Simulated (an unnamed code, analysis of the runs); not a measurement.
# Conductance against twist: 4,4'-biphenylene with direct metal-carbon ends, rings twisted by 0 degrees, between Ag (111) faces with adatoms, and onwards

Does the conductance go as the squared cosine of the twist?

Calculated with the unnamed code; DFT PBE, plane waves, PAW; transmission of a junction between electrodes.

### 1. The structure

The cell holds 67 atoms: 47 Ag, 12 C and 8 H. Its edges and angles: a = 8.803 Å, b = 8.803 Å, c = 25.418 Å, α = 90.0°, β = 90.0°, γ = 60.0°. Electrodes: Ag (111) 3x3 face with an adatom; the apex atoms were set 11.377 Å apart; the free molecule is c1ccc(-c2ccccc2)cc1. Regions: lower lead, 28 atoms (28 Ag); bridge, 20 atoms (12 C and 8 H); upper lead, 19 atoms (19 Ag). The structure is stacked along c, and the current runs across the ab planes.

### 2. The open system, twist 0 degree

The cell is now read as a scatterer between two semi-infinite leads, named by two sites one period apart. The scattering states in its self-consistent potential are matched to the leads' states at each energy. A mesh across the current samples the surface zone of the faces.

Contents of input.yaml:

```yaml
crystal:
  lattice:
    - [8.8034794258, 0.0, 0.0]
    - [4.4017397129, 7.6240368244, 0.0]
    - [0.0, 0.0, 25.4178183645]
  atoms:
    - { symbol: Ag, position: [0.833333333, 0.833333333, 0.0] }
    - { symbol: Ag, position: [0.833333333, 0.166666667, 0.0] }
    - { symbol: Ag, position: [0.833333333, 0.5, 0.0] }
    - { symbol: Ag, position: [0.166666667, 0.833333333, 0.0] }
    - { symbol: Ag, position: [0.166666667, 0.166666667, 0.0] }
    - { symbol: Ag, position: [0.166666667, 0.5, 0.0] }
    - { symbol: Ag, position: [0.5, 0.833333333, 0.0] }
    - { symbol: Ag, position: [0.5, 0.166666667, 0.0] }
    - { symbol: Ag, position: [0.5, 0.5, 0.0] }
    - { symbol: Ag, position: [0.944444444, 0.944444444, 0.094264723] }
    - { symbol: Ag, position: [0.944444444, 0.277777778, 0.094264723] }
    - { symbol: Ag, position: [0.944444444, 0.611111111, 0.094264723] }
    - { symbol: Ag, position: [0.277777778, 0.944444444, 0.094264723] }
    - { symbol: Ag, position: [0.277777778, 0.277777778, 0.094264723] }
    - { symbol: Ag, position: [0.277777778, 0.611111111, 0.094264723] }
    - { symbol: Ag, position: [0.611111111, 0.944444444, 0.094264723] }
    - { symbol: Ag, position: [0.611111111, 0.277777778, 0.094264723] }
    - { symbol: Ag, position: [0.611111111, 0.611111111, 0.094264723] }
    - { symbol: Ag, position: [0.055555556, 0.055555556, 0.188529447] }
    - { symbol: Ag, position: [0.055555556, 0.388888889, 0.188529447] }
    - { symbol: Ag, position: [0.055555556, 0.722222222, 0.188529447] }
    - { symbol: Ag, position: [0.388888889, 0.055555556, 0.188529447] }
    - { symbol: Ag, position: [0.388888889, 0.388888889, 0.188529447] }
    - { symbol: Ag, position: [0.388888889, 0.722222222, 0.188529447] }
    - { symbol: Ag, position: [0.722222222, 0.055555556, 0.188529447] }
    - { symbol: Ag, position: [0.722222222, 0.388888889, 0.188529447] }
    - { symbol: Ag, position: [0.722222222, 0.722222222, 0.188529447] }
    - { symbol: Ag, position: [0.5, 0.5, 0.27619564] }
    - { symbol: C, position: [0.500000775, 0.499999855, 0.360099379] }
    - { symbol: C, position: [0.657820842, 0.428354976, 0.387559102] }
    - { symbol: C, position: [0.657688667, 0.428482441, 0.442545408] }
    - { symbol: C, position: [0.500001476, 0.499999072, 0.471036746] }
    - { symbol: C, position: [0.342313668, 0.571517485, 0.442545526] }
    - { symbol: C, position: [0.342181099, 0.571645578, 0.387559225] }
    - { symbol: C, position: [0.500001439, 0.499998127, 0.52896311] }
    - { symbol: C, position: [0.657693102, 0.428410349, 0.55745457] }
    - { symbol: C, position: [0.657816966, 0.428421668, 0.612440922] }
    - { symbol: C, position: [0.500000999, 0.499997922, 0.639900621] }
    - { symbol: C, position: [0.342185381, 0.571573176, 0.612440676] }
    - { symbol: C, position: [0.342309885, 0.571584625, 0.557454347] }
    - { symbol: H, position: [0.78129319, 0.371939911, 0.366271821] }
    - { symbol: H, position: [0.782530775, 0.370485877, 0.463240767] }
    - { symbol: H, position: [0.217472047, 0.629515641, 0.463240978] }
    - { symbol: H, position: [0.218708394, 0.628061891, 0.366272051] }
    - { symbol: H, position: [0.782368995, 0.373188284, 0.536759292] }
    - { symbol: H, position: [0.781241466, 0.372807929, 0.633728244] }
    - { symbol: H, position: [0.21876031, 0.627189363, 0.633727889] }
    - { symbol: H, position: [0.217634232, 0.626806142, 0.536758874] }
    - { symbol: Ag, position: [0.5, 0.5, 0.72380436] }
    - { symbol: Ag, position: [0.277777778, 0.277777778, 0.811470553] }
    - { symbol: Ag, position: [0.277777778, 0.611111111, 0.811470553] }
    - { symbol: Ag, position: [0.277777778, 0.944444444, 0.811470553] }
    - { symbol: Ag, position: [0.611111111, 0.277777778, 0.811470553] }
    - { symbol: Ag, position: [0.611111111, 0.611111111, 0.811470553] }
    - { symbol: Ag, position: [0.611111111, 0.944444444, 0.811470553] }
    - { symbol: Ag, position: [0.944444444, 0.277777778, 0.811470553] }
    - { symbol: Ag, position: [0.944444444, 0.611111111, 0.811470553] }
    - { symbol: Ag, position: [0.944444444, 0.944444444, 0.811470553] }
    - { symbol: Ag, position: [0.388888889, 0.388888889, 0.905735277] }
    - { symbol: Ag, position: [0.388888889, 0.722222222, 0.905735277] }
    - { symbol: Ag, position: [0.388888889, 0.055555556, 0.905735277] }
    - { symbol: Ag, position: [0.722222222, 0.388888889, 0.905735277] }
    - { symbol: Ag, position: [0.722222222, 0.722222222, 0.905735277] }
    - { symbol: Ag, position: [0.722222222, 0.055555556, 0.905735277] }
    - { symbol: Ag, position: [0.055555556, 0.388888889, 0.905735277] }
    - { symbol: Ag, position: [0.055555556, 0.722222222, 0.905735277] }
    - { symbol: Ag, position: [0.055555556, 0.055555556, 0.905735277] }
kpoints:
  mp_grid: { grid: [4, 4, 1] }
scf:
  occupations: { method: fermi_dirac, width: 0.1 }
hamiltonian:
  xc: pbe
output:
  transmission: { leads: [[58, 8]], e_range: [-1.0, 1.0], de: 0.05, kmesh: [4, 4] }
  dos: { projected: true, e_range: [-5, 4] }
  write_potential: true
  write_density: true
  volumetric_format: npy
```

Started as:

```
$ dft run input.yaml --threads 16 --pin off --max-ram 61440MiB --backend cuda --events-out ev --progress --plain --runs-dir out --max-vram 78GiB
```

Numbers of over 12 decimals in the logs are rounded to 6 here.

Output:

```text
Engine: dft, aarch64-unknown-linux-gnu
Pseudopotentials: kind: paw
Pseudopotential: Ag, paw, valence charge 19, recommended cutoff 420 eV (normal), Ag.paw
Pseudopotential: C, paw, valence charge 4, recommended cutoff 420 eV (normal), C.paw
Pseudopotential: H, paw, valence charge 1, recommended cutoff 420 eV (normal), H.paw
Functional definition: PBE
  parameter kappa = 0.804
  parameter beta = 0.066725
  exchange = pbe_x(kappa = kappa, mu = beta*pi^2/3)
  correlation = pbe_c(beta = beta)
device memory: the entry about to start is reckoned to put 61.1 GiB on a device that reports 124.0 GiB free (of which the cap on the GPU budget leaves the run 78.0 GiB)
GPU FFT provider: cuFFT
GPU libraries: cuBLAS 13.8.1, cuFFT 12.4.0, cuSOLVER 12.3.2
GPU matrix products: emulated (plane waves: as basis.precision tells), large ones in fixed point in workspaces of 1.00 GiB
Crystal: 67 atoms, lattice volume = 1705.994 Å³
Basis set: ecut = 420 eV, 33427 PW (Γ)
Bands: 570, of which v1, the nominal top of the filled ones, is band 475 counted from 1 (474 counted from 0)
Symmetry: 1 space group operations
Space group: P1 (ITA 1), of the structure as read, at distance tolerance 1.2e-4 Å
k-points: 10 of 16 (time reversal used)
Non-local potential: Ag, projectors of the file, l = 0: 3, l = 1: 2, l = 2: 2, l = 3: 1
Non-local potential: C, projectors of the file, l = 0: 2, l = 1: 2, l = 2: 1
Non-local potential: H, projectors of the file, l = 0: 2, l = 1: 1
PAW form: soft (Blöchl's): semilocal exchange-correlation on the pseudo side does not see the compensation charge
PAW one-centre angular grid: Ag, 590 points (default); XC on 64 Gauss nodes
PAW one-centre angular grid: C, 110 points (default); XC on 64 Gauss nodes
PAW one-centre angular grid: H, 110 points (default); XC on 64 Gauss nodes
Initial density: superposition of atomic densities (neutral atoms: chi_scale 0, normalization atom), corrected by the library's trained network
Initial wavefunctions: pseudopotential atomic-orbital guess
GPU buffer pool allocated for 648000 grid points (all kernels)
GPU transforms: local potential and band sums: pruned to the plane-wave sphere, on 60×60×180
Functional: x = pbe(κ = 0.804, μ = 0.219515), c = pbe(β = 0.066725)
SCF iter   1: F=—  HF=-359884.908438 eV  |F-HF|=—  |Δ(HF+E_count)|=         —  Δρ=2.76e-3  dr2=1.14e0  ethr=1.77e-3  ⟨swp⟩=5.1  Hψ=20061  notcnv=0  defer=605
preconditioner: auto → LDOS  [metal: Δε(μ)=0.053 eV  Ē_g=9.344 eV  σ=0.100 eV  W_gap=0.13  n_scr=440 (ndim 8)  ℏωp=21.5 eV  f_vac=0.397  D(μ)=17.25/eV (n_scr^D=64)  β→1.0]
SCF iter   2: F=—  HF=-359884.929213 eV  |F-HF|=—  |Δ(HF+E_count)|=   2.08e-2  Δρ=4.15e-3  dr2=1.72e0  ethr=1.20e-4  ⟨swp⟩=2.0  Hψ=9698  notcnv=0  defer=663
SCF iter   3: F=—  HF=-359884.762869 eV  |F-HF|=—  |Δ(HF+E_count)|=   1.66e-1  Δρ=1.39e-3  dr2=2.08e-1  ethr=1.20e-4  ⟨swp⟩=2.0  Hψ=9642  notcnv=0  defer=650
SCF iter   4: F=—  HF=-359884.751563 eV  |F-HF|=—  |Δ(HF+E_count)|=   1.13e-2  Δρ=1.08e-3  dr2=6.37e-2  ethr=2.19e-5  ⟨swp⟩=2.0  Hψ=9400  notcnv=0  defer=651
SCF iter   5: F=—  HF=-359884.753645 eV  |F-HF|=—  |Δ(HF+E_count)|=   2.08e-3  Δρ=2.34e-4  dr2=5.97e-3  ethr=6.72e-6  ⟨swp⟩=2.0  Hψ=7897  notcnv=0  defer=651
SCF iter   6: F=—  HF=-359884.760507 eV  |F-HF|=—  |Δ(HF+E_count)|=   6.86e-3  Δρ=9.28e-5  dr2=2.76e-4  ethr=6.30e-7  ⟨swp⟩=2.0  Hψ=7915  notcnv=0  defer=651
SCF iter   7: F=—  HF=-359884.737925 eV  |F-HF|=—  |Δ(HF+E_count)|=   2.26e-2  Δρ=4.32e-5  dr2=2.43e-4  ethr=2.90e-8  ⟨swp⟩=3.0  Hψ=10683  notcnv=0  defer=651
SCF iter   8: F=—  HF=-359884.737821 eV  |F-HF|=—  |Δ(HF+E_count)|=   1.03e-4  Δρ=1.68e-5  dr2=2.34e-5  ethr=2.57e-8  ⟨swp⟩=2.0  Hψ=7835  notcnv=0  defer=651
SCF iter   9: F=—  HF=-359884.753659 eV  |F-HF|=—  |Δ(HF+E_count)|=   1.58e-2  Δρ=4.55e-6  dr2=2.15e-6  ethr=2.46e-9  ⟨swp⟩=2.0  Hψ=8517  notcnv=0  defer=656
SCF iter  10: F=—  HF=-359884.753659 eV  |F-HF|=—  |Δ(HF+E_count)|=   7.72e-8  Δρ=1.17e-6  dr2=1.12e-7  ethr=2.26e-10  ⟨swp⟩=2.0  Hψ=7825  notcnv=0  defer=656
SCF iter  11: F=-359884.753659 eV  HF=-359884.753659 eV  |F-HF|=3.38e-9  |Δ(HF+E_count)|=  3.49e-10  Δρ=3.31e-7  dr2=5.84e-9  ethr=1.05e-11  ⟨swp⟩=14.1  Hψ=20022  notcnv=0
SCF 1 converged in 11 iterations: F = -359884.753659 eV  dr2 = 5.84e-9
  greatest PAW one-centre occupation: 1.000 electrons in one spin orbital (limit 2), on the Ag atom at site 27 (counted from 0), in its partial waves of l = 0
transmission: 34 of 320 steps passed
transmission: 66 of 320 steps passed
[...]
transmission: 320 of 320 steps passed
WARN: The output density's exchange-correlation potential varies sharply where the density is thin. Do not read a vacuum level from v_tot or v_xc, or from such a field of the output density. On a cell that repeats whose density bears no net charge and no dipole along the vacuum's axis use v_es (v_loc + v_h of the components); under efield.dipole_correction with no amplitude use v_es + v_field, which holds any externa [...]
SCF converged after 11 iterations
Free energy (F): -359884.753659 eV
Harris-Foulkes:  -359884.753659 eV  (|F-HF|=3.38e-9)
Internal energy: -359884.153499 eV  (E = F + TS)
E sigma→0 (E₀):  -359884.453579 eV
Entropy (-TS):   -0.600160 eV (-8.958 meV/atom)
Fermi energy:    6.291749 eV
--- Per-component energies (eV) ---
  E_band       = -20708.953686
  E_kinetic    = 25956.766536
  E_local      = -1111214.644568  (includes V_loc(G=0)·N_el)
  E_nonlocal   = 4112.598637
  E_hartree    = 545847.712303
  E_xc         = -9311.949643
  E_vxc        = -11810.454096  (∫ρ·V_xc dr)
  E_paw        = -184601.931668  (= ΣΔE_a)
  E_vpaw       = -19448.564285  (= ΣTr[D̂ρ^β])
  E_aug_tail   = 0.004309  (compensation charges beyond the density's cutoff)
  E_ewald      = 369327.290594
  E_smearing   = -0.600160  (= −TS)
  E_closure    = -0.000000  (closes the sum)
  Σ components = -359884.753659   (vs F -359884.753659, Δ=0.00e0)
--- Band table (eV; the first three rows and the last of 10) ---
  k-point 0: bands = [... 471 lower, 5.2445, 5.3085, 5.7201, 6.0467, 6.4015, 6.5696, 6.6127, 6.6247, ... 91 higher]
  k-point 1: bands = [... 471 lower, 5.8013, 5.8765, 5.9270, 6.1460, 6.2156, 6.2251, 6.3760, 6.9182, ... 91 higher]
  k-point 2: bands = [... 471 lower, 6.1181, 6.3594, 6.3879, 6.4135, 6.4179, 6.4243, 6.5183, 6.5901, ... 91 higher]
  k-point 9: bands = [... 471 lower, 6.1230, 6.3592, 6.3878, 6.4134, 6.4180, 6.4243, 6.5208, 6.5883, ... 91 higher]
--- Transmission ---
  basis      : 583 plane waves across, 32 finite elements along
  points     : 10, standing for a mesh of 4 x 4
  on the GPU : 10 of these points
  energies   : 41 from -1.000000 to 1.000000 eV about the Fermi level, 0.050000 eV apart; the leads are filled to 0.000000 eV, and channels, transmission and decay are at 0.000000 eV
  crystal 0  : Ag9, at the sites [58, 8], period 2.3960 Å, over 11.98 Å; its Hamiltonian steps by up to 75.1 meV: too much for a lead, lay more layers or, if its atoms are ordered, name the step of that order
    offset         : up to 0.0000 Å between an atom of the period and one for which it stands
    channels       : 7.437500e0 a spin
    conductance    : none, the energies end too early or step too widely for 300 K: set another output.transmission.e_range or a lower de, or, where they end at an eighth of basis.ecutwfc, a higher one
  junction   : crystal 0 to crystal 0, 0.50 to 23.52 Å
    transmission   : 6.931029e-3 a spin
    conductance    : none, the energies end too early or step too widely for 300 K: set another output.transmission.e_range or a lower de, or, where they end at an eighth of basis.ecutwfc, a higher one
```

Wall time 59 s (1 × NVIDIA GB200 with 16 threads of Arm Neoverse V2, shared host); peak memory 18 GiB.

Reading the cycles: dr2 is the Hartree energy of the density residual (eV), the measure of convergence; HF is the Harris–Foulkes estimate of the energy, which meets the free energy F at convergence.

This step gave:

* energy at zero smearing: -359884.4536 eV
* transmission at the energy nearest the Fermi level, one spin: 0.006931
* step of the lead's Hamiltonian: 75.1 meV
* channels of the bulk lead, one spin, mean over the mesh: 7.438

Table of transmission, one spin by energy, zero at the Fermi level:

| energy (eV) | transmission, one spin |
| --- | --- |
| -1.000 | 0.00528 |
| -0.950 | 0.00698 |
| -0.850 | 0.0134 |
| -0.800 | 0.0188 |
| -0.700 | 0.0395 |
| -0.650 | 0.0710 |
| -0.600 | 0.214 |
| -0.550 | 0.925 |
| -0.500 | 0.165 |
| -0.450 | 0.0605 |
| -0.400 | 0.0343 |
| -0.300 | 0.0179 |
| -0.250 | 0.0143 |
| -0.150 | 0.00988 |
| -0.100 | 0.00852 |
| -0.050 | 0.00746 |
| 0.000 | 0.00693 |
| 0.050 | 0.00615 |
| 0.100 | 0.0118 |
| 0.150 | 0.00662 |
| 0.250 | 0.00407 |
| 0.300 | 0.00340 |
| 0.400 | 0.0164 |
| 0.450 | 0.144 |
| 0.500 | 0.00253 |
| 0.600 | 0.002 |
| 0.650 | 0.00196 |
| 0.700 | 0.00193 |
| 0.800 | 0.00194 |
| 0.850 | 0.00196 |
| 0.950 | 0.00212 |
| 1.000 | 0.00230 |

The open channels of the lead, one spin by energy, zero at the Fermi level:

| energy (eV) | open channels of the lead, one spin |
| --- | --- |
| -1.000 | 5.69 |
| -0.950 | 5.69 |
| -0.900 | 5.69 |
| -0.850 | 5.69 |
| -0.800 | 5.69 |
| -0.750 | 5.69 |
| -0.700 | 5.69 |
| -0.600 | 5.69 |
| -0.550 | 5.69 |
| -0.500 | 6.06 |
| -0.450 | 6.81 |
| -0.400 | 6.81 |
| -0.350 | 6.81 |
| -0.300 | 7.56 |
| -0.250 | 7.56 |
| -0.200 | 7.69 |
| -0.150 | 7.69 |
| -0.100 | 7.69 |
| -0.050 | 7.69 |
| 0.000 | 7.44 |
| 0.050 | 7.56 |
| 0.100 | 7.69 |
| 0.150 | 7.69 |
| 0.200 | 7.69 |
| 0.250 | 7.69 |
| 0.300 | 7.31 |
| 0.350 | 7.31 |
| 0.400 | 7.31 |
| 0.450 | 7.31 |
| 0.500 | 7.31 |
| 0.550 | 7.31 |
| 0.600 | 7.31 |
| 0.700 | 7.31 |
| 0.750 | 7.31 |
| 0.800 | 7.31 |
| 0.850 | 7.31 |
| 0.900 | 7.31 |
| 0.950 | 7.31 |
| 1.000 | 7.31 |

The planar mean of the electrostatic potential energy, less the Fermi level by z:

z (Å), planar mean of the electrostatic potential energy, less the Fermi level (eV) and a bar from the least value:
```
      0.0      -12.0 
      0.5       -7.3 #########
      1.0        0.4 ######################
      1.5       -0.8 ####################
      2.0       -9.0 #####
      2.5      -11.8 
      3.0       -5.7 ###########
      3.5        0.8 #######################
      4.0       -2.3 ##################
      4.5      -10.2 ###
      5.0      -11.0 ##
      5.5       -3.6 ###############
      6.0        2.2 ##########################
      6.5        2.9 ###########################
      7.0        2.8 ###########################
      7.5        3.4 ############################
      8.0        4.4 ##############################
      8.5        4.5 ##############################
      9.0        3.1 ############################
      9.5        2.1 ##########################
     10.0        2.5 ##########################
     10.5        4.1 #############################
     11.0        2.8 ###########################
     11.5        2.1 ##########################
     12.0        2.8 ###########################
     12.5        4.2 #############################
     13.0        4.0 #############################
     13.5        2.6 ##########################
     14.0        2.1 ##########################
     14.5        3.2 ############################
     15.0        3.9 #############################
     15.5        2.3 ##########################
     16.0        2.2 ##########################
     16.5        3.5 ############################
     17.0        4.5 ##############################
     17.5        4.2 ##############################
     18.0        3.2 ############################
     18.5        2.8 ###########################
     19.0        2.9 ###########################
     19.5        1.6 #########################
     20.0       -5.1 #############
     20.5      -11.2 #
     21.0       -9.0 #####
     21.5       -1.3 ###################
     22.0        0.0 ######################
     22.5       -7.0 #########
     23.0      -11.7 #
     23.5       -7.6 ########
     24.0       -0.3 #####################
     24.5       -0.7 #####################
     25.0       -8.4 #######
```

The transmission at the computed energy nearest the Fermi level is 0.00693. The value hangs on where a semilocal functional puts the molecule's levels, which is known only roughly. The lead's Hamiltonian steps by 75.1 meV, which the program calls too much for a lead.

### 3. Conductance and thermopower from T(E)

This step: Landauer integrals over the computed T(E), interpolated linearly between its energies (analysis of the runs above).

Conductance and thermopower are moments of T(E) over the thermal window; sliding the window along E stands for a gate that leaves T(E) rigid.

This step gave:

```
conductance at 300 K, interpolated from T(E) : 0.007218 G₀
thermopower at 300 K                         : 1.643 μV/K
Lorenz number over L0                        : 1.142
```

T(E) held rigid; rough near sharp steps of T(E). Conductance at 300 K against shift of the leads' level:

| shift of the leads' level (eV) | conductance at 300 K (G₀) |
| --- | --- |
| -0.650 | 0.137 |
| -0.600 | 0.330 |
| -0.550 | 0.485 |
| -0.500 | 0.309 |
| -0.450 | 0.121 |
| -0.400 | 0.0505 |
| -0.350 | 0.0280 |
| -0.300 | 0.0194 |
| -0.250 | 0.0149 |
| -0.200 | 0.0121 |
| -0.150 | 0.0101 |
| -0.100 | 0.00871 |
| -0.050 | 0.00771 |
| 0.000 | 0.00722 |
| 0.050 | 0.00771 |
| 0.100 | 0.00858 |
| 0.150 | 0.00714 |
| 0.200 | 0.00524 |
| 0.250 | 0.00448 |
| 0.300 | 0.00564 |
| 0.350 | 0.0139 |
| 0.400 | 0.0413 |
| 0.450 | 0.0655 |
| 0.500 | 0.0355 |
| 0.550 | 0.00935 |
| 0.600 | 0.00315 |
| 0.650 | 0.00213 |

T(E) held rigid; rough near sharp steps of T(E). Table of thermopower at 300 K by shift of the leads' level:

shift of the leads' level (eV), thermopower at 300 K (μV/K) and a bar from the least value:
```
   -0.650       -136 ###
   -0.600        -85 #######
   -0.550          3 #############
   -0.500         94 ####################
   -0.450        146 ########################
   -0.400        130 #######################
   -0.350         85 ###################
   -0.300         52 #################
   -0.250         37 ################
   -0.200         29 ###############
   -0.150         25 ###############
   -0.100         20 ###############
   -0.050         14 ##############
    0.000          2 #############
    0.050        -15 ############
    0.100          4 #############
    0.150         37 ################
    0.200         34 ################
    0.250        -11 ############
    0.300       -117 ####
    0.350       -171 
    0.400       -102 #####
    0.450          7 ##############
    0.500        128 #######################
    0.550        224 ##############################
    0.600        165 ##########################
    0.650         51 #################
```

The two levels move by half the bias each and T(E) is held rigid. Table of current from the zero-bias T(E) by bias:

| bias (V) | current from the zero-bias T(E) (μA) |
| --- | --- |
| 0.000 | 0 |
| 0.100 | 0.0572 |
| 0.200 | 0.121 |
| 0.300 | 0.188 |
| 0.400 | 0.255 |
| 0.500 | 0.326 |
| 0.600 | 0.410 |
| 0.700 | 0.533 |
| 0.800 | 0.777 |
| 0.900 | 1.30 |
| 1.000 | 2.30 |
| 1.100 | 3.99 |
| 1.200 | 5.68 |
| 1.300 | 6.55 |
| 1.400 | 6.91 |

By hand, Mott's formula: S = −(π²k²T/3e) d ln T/dE, and π²k²T/3e = 7.33 μV/K × eV at 300 K. The computed T is 0.00746 at -0.050 eV and 0.00615 at +0.050 eV, so d ln T/dE ≈ -1.94 per eV and S ≈ 14.2 μV/K, against 1.64 from the integrals.

The thermopower is 1.64 μV/K. The Lorenz ratio is 1.14, where the Wiedemann-Franz law gives 1. These values rest on a semilocal level alignment and on the mesh across the current. Moving the level by up to 0.1 eV either way gives -15 to 20 μV/K.

(Part 1 of 3 ends here.)

[Logs are printed without paths, hosts, clocks, repeated set-up lines and the standing remarks that a program may print on its own settings, such as how far it seeks lower states.]

[Hosts, paths, dates, database ids (printed as entryN), source tags and the programs' standing remarks are cut or masked in the printed files.]
